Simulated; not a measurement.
# I(V) of Pt(100) / 5.5 Å vacuum / Fe(100), part 2 of 2

Do two unlike metals across vacuum rectify? Test case: Pt(100) / 5.5 Å vacuum / Fe(100).

unnamed code; plane-wave DFT, PBE, PAW files, collinear spin; density and current solved under bias between two reservoirs (Landauer), atoms on ideal sites.

So far: The starting structure; Under bias.

### 2. Under bias (continued)

Curves for up to five of the biases; the window between the two Fermi levels is ±V/2. Table of transmission per spin, zone mean, spin down by energy, zero at the mean Fermi level; read off at these points:

| energy (eV) | 0 V | 0.3 V | -0.3 V | 0.6 V | -0.6 V |
| --- | --- | --- | --- | --- | --- |
| -0.576 | - | - | - | 0.0255 | 0.00404 |
| -0.504 | - | - | - | 0.0244 | 0.00473 |
| -0.468 | - | - | - | 0.0323 | 0.00977 |
| -0.396 | - | 0.0162 | 0.0112 | 0.0499 | 0.00809 |
| -0.360 | - | 0.0162 | 0.0105 | 0.0373 | 0.00649 |
| -0.288 | 0.0171 | 0.0284 | 0.0106 | 0.0314 | 0.00707 |
| -0.216 | 0.0155 | 0.0310 | 0.0137 | 0.0161 | 0.00854 |
| -0.180 | 0.0195 | 0.0254 | 0.0135 | 0.0112 | 0.00842 |
| -0.108 | 0.0346 | 0.0199 | 0.0171 | 0.0152 | 0.0110 |
| -0.072 | 0.0278 | 0.0183 | 0.0139 | 0.0192 | 0.0141 |
| 0.000 | 0.0201 | 0.00928 | 0.0279 | 0.0304 | 0.0171 |
| 0.072 | 0.0178 | 0.0118 | 0.0292 | 0.0360 | 0.0175 |
| 0.108 | 0.0122 | 0.0202 | 0.0246 | 0.0393 | 0.0199 |
| 0.180 | 0.0126 | 0.0337 | 0.0139 | 0.0436 | 0.0331 |
| 0.216 | 0.0173 | 0.0307 | 0.00833 | 0.0479 | 0.0287 |
| 0.288 | 0.0283 | 0.0424 | 0.0111 | 0.0559 | 0.0200 |
| 0.360 | - | 0.0500 | 0.0186 | 0.0663 | 0.00527 |
| 0.396 | - | 0.0564 | 0.0250 | 0.0681 | 0.0156 |
| 0.468 | - | - | - | 0.0635 | 0.0146 |
| 0.504 | - | - | - | 0.0583 | 0.0211 |
| 0.576 | - | - | - | 0.0567 | 0.0361 |

Table of open channels of the leads at 0 V, zone mean by energy, zero at the Fermi level:

| energy (eV) | channels left up | channels_left down | channels right up | channels_right down |
| --- | --- | --- | --- | --- |
| -0.288 | 2.34 | 2.34 | 2.10 | 1.32 |
| -0.252 | 2.44 | 2.44 | 2.09 | 1.25 |
| -0.216 | 2.33 | 2.33 | 1.96 | 1.21 |
| -0.180 | 2.42 | 2.42 | 1.85 | 1.08 |
| -0.144 | 2.52 | 2.52 | 1.85 | 1.10 |
| -0.108 | 2.55 | 2.55 | 1.97 | 1.07 |
| -0.072 | 2.30 | 2.30 | 1.97 | 0.988 |
| -0.036 | 2.18 | 2.18 | 1.85 | 0.895 |
| 0.000 | 2.11 | 2.11 | 1.79 | 0.770 |
| 0.036 | 1.75 | 1.75 | 1.61 | 0.707 |
| 0.072 | 1.69 | 1.69 | 1.50 | 0.676 |
| 0.108 | 1.43 | 1.43 | 1.39 | 0.738 |
| 0.144 | 1.35 | 1.35 | 1.29 | 0.754 |
| 0.180 | 1.25 | 1.25 | 1.19 | 0.785 |
| 0.216 | 1.18 | 1.18 | 1.06 | 0.805 |
| 0.252 | 1.18 | 1.18 | 1.03 | 0.789 |
| 0.288 | 1.13 | 1.13 | 0.980 | 0.789 |

Hartree potential energy less that at 0 V, planar mean against z:

| z (Å) | 0.3 V (eV) | -0.3 V (eV) | 0.6 V (eV) | -0.6 V (eV) |
| --- | --- | --- | --- | --- |
| 2.5 | 0.0655 | -0.0641 | 0.130 | -0.127 |
| 5.0 | 0.133 | -0.132 | 0.264 | -0.263 |
| 7.5 | 0.148 | -0.149 | 0.295 | -0.298 |
| 10.0 | 0.148 | -0.149 | 0.295 | -0.298 |
| 12.5 | 0.148 | -0.149 | 0.295 | -0.298 |
| 15.0 | 0.148 | -0.149 | 0.295 | -0.298 |
| 17.5 | 0.147 | -0.148 | 0.293 | -0.297 |
| 20.0 | 0.147 | -0.148 | 0.292 | -0.297 |
| 22.5 | 0.148 | -0.148 | 0.294 | -0.297 |
| 25.0 | 0.147 | -0.148 | 0.294 | -0.297 |
| 27.5 | 0.147 | -0.148 | 0.293 | -0.296 |
| 30.0 | 0.146 | -0.147 | 0.290 | -0.295 |
| 32.5 | 0.0956 | -0.0897 | 0.195 | -0.178 |
| 35.0 | -0.135 | 0.143 | -0.254 | 0.290 |
| 37.5 | -0.148 | 0.148 | -0.295 | 0.296 |
| 40.0 | -0.150 | 0.150 | -0.300 | 0.299 |
| 42.5 | -0.151 | 0.150 | -0.303 | 0.300 |
| 45.0 | -0.151 | 0.150 | -0.303 | 0.299 |
| 47.5 | -0.151 | 0.150 | -0.302 | 0.299 |
| 50.0 | -0.151 | 0.151 | -0.304 | 0.301 |
| 52.5 | -0.152 | 0.151 | -0.304 | 0.301 |
| 55.0 | -0.152 | 0.151 | -0.305 | 0.302 |
| 57.5 | -0.151 | 0.151 | -0.304 | 0.302 |
| 60.0 | -0.153 | 0.152 | -0.308 | 0.304 |
| 62.5 | -0.103 | 0.102 | -0.205 | 0.205 |
| 65.0 | -0.0329 | 0.0330 | -0.0656 | 0.0666 |

Spin density in the ca plane at fractional y = 0.000, with atoms of Pt and Fe within 0.2 Å of it.

Ten even steps from '0' (0.0 e/Å³) to '9' (5.3 e/Å³), each cell a mean:
```
00000000000000000000000000001661000003620000
00000000000000000000000000000110000000100000
00000000000000000000000000000000000000000000
00000000000000000000000000000000000000000000
00000000000000000000000000000000000000000000
00000000000000000000000000000000000000000000
00000000000000000000000000001331000002310000
00000000000000000000000000002992000015930000
```
Columns run along c (16.0 Å, from fractional 0.38 to 0.63 of the cell), rows up along a (2.8 Å). Atoms in or near the plane, at fractional coordinates: Pt at (0.40, 0.00), Pt at (0.46, 0.00), Fe at (0.55, 0.00), Fe at (0.59, 0.00).

ELF in the ca plane at fractional y = 0.000, with atoms of Pt and Fe within 0.2 Å of it. It is the smooth field of the valence electrons, not physical close to the nuclei.

Ten even steps from '0' (0.01) to '9' (0.85), each cell a mean:
```
23677752211246777432100001125884133237862242
22466532222235665321100001112442244223432343
22234322222222333321000001111122444432123444
22233222333222333321000001222234433443344434
22233222232222333321000001222223433432224434
22355432222233554321000001112332344322322343
23577642211246776432100001114663233226742343
23677753111247777532100001125995133138962232
```
Columns run along c (16.0 Å, from fractional 0.38 to 0.63 of the cell), rows up along a (2.8 Å). Atoms in or near the plane, at fractional coordinates: Pt at (0.40, 0.00), Pt at (0.46, 0.00), Fe at (0.55, 0.00), Fe at (0.59, 0.00).

Valence density in the ca plane at fractional y = 0.000, with atoms of Pt and Fe within 0.2 Å of it. It is the smooth field of the valence electrons, not physical close to the nuclei.

Ten steps, logarithmic in the rise over the least value, from '0' (0 e/Å³) to '9' (29 e/Å³), each cell a mean:
```
12577641101136776310000000026885211148973111
12356521111124554200000000013553111125542111
11233211111112332100000000001221111112211111
11111111111111111000000000000111111111111111
11122211111111221100000000001111111111111111
11345421111123443100000000002342111123431111
12467631111135775310000000015774111137862111
12577742100136776310000000026996211158973111
```
Columns run along c (16.0 Å, from fractional 0.38 to 0.63 of the cell), rows up along a (2.8 Å). Atoms in or near the plane, at fractional coordinates: Pt at (0.40, 0.00), Pt at (0.46, 0.00), Fe at (0.55, 0.00), Fe at (0.59, 0.00).

The biased cycles converged, and the potential of a lead differs from one period to the next by at most 37 meV, within some hundredths of an eV as wanted.

By hand: at 0.6 V the transmission averages 0.0299 per spin between −V/2 and V/2, so I ≈ G0 T V = 7.748×10⁻⁵ S × 0.0299 × 0.6 V = 1.4e-6 A, against 1.4e-6 A from the program's sum.

### 3. Slope of the curve

This step: plane-wave DFT, PBE, PAW files, collinear spin; density and current solved under bias between two reservoirs (Landauer), differences of the sweep.

Table of dI/dV by differences by bias:

| bias (V) | dI/dV by differences (G0 a cell) |
| --- | --- |
| -0.450 | 0.0153 |
| -0.150 | 0.0218 |
| 0.150 | 0.0213 |
| 0.450 | 0.0384 |

Rectification, by row:

| \|V\| (V) | I(+V) / \|I(-V)\| |
| --- | --- |
| 0.3 | 0.9757 |
| 0.6 | 1.607 |

### 4. What came out

```
conductance at 0 V        : 2.1e13 S/m²
current density at -0.6 V : -1.12e13 A/m²
current density at -0.3 V : -6.60e12 A/m²
current density at 0.3 V  : 6.43e12 A/m²
current density at 0.6 V  : 1.81e13 A/m²
voltage drop at 0.6 V     : 0.595 V
```

**Reading.** The junction passes 1.8e13 A/m² at 0.6 V and has a conductance of 2.1e13 S/m² at 0 V. With 0.021 G0 per surface cell the junction is in the tunnelling regime. 99.2 % of the bias falls between the cuts in the two leads at 0.6 V, the rest at the reservoirs. From 0.3 to 0.6 V in size, I/V changes by a factor of 1.4 on the positive branch (superlinear) and 0.85 on the negative one (near linear). On every other k-point the current differs by up to 31 % (at 0.6 V), so the mesh isn't converged. Spin-orbit coupling is left out, which matters for Pt. One magnetic start was tried, and the two spins conduct in parallel without mixing. Fe(100) is compressed by 3.3 % in plane to fit Pt(100), at its own atomic volume.

Measured cost of a run of the study that this comes from (SCF and current under bias, PBE, spin-polarised, Fe16Pt13, 29 atoms, k-mesh 7×7×1, cutoff 420 eV): 78 min on 4 threads of Arm Neoverse V1, shared host.

[Logs are printed without paths, hosts, clocks, repeated set-up lines and the standing remarks that a program may print on its own settings, such as how far it seeks lower states.]

[Hosts, paths, dates, database ids (printed as entryN), source tags and the programs' standing remarks are cut or masked in the printed files.]
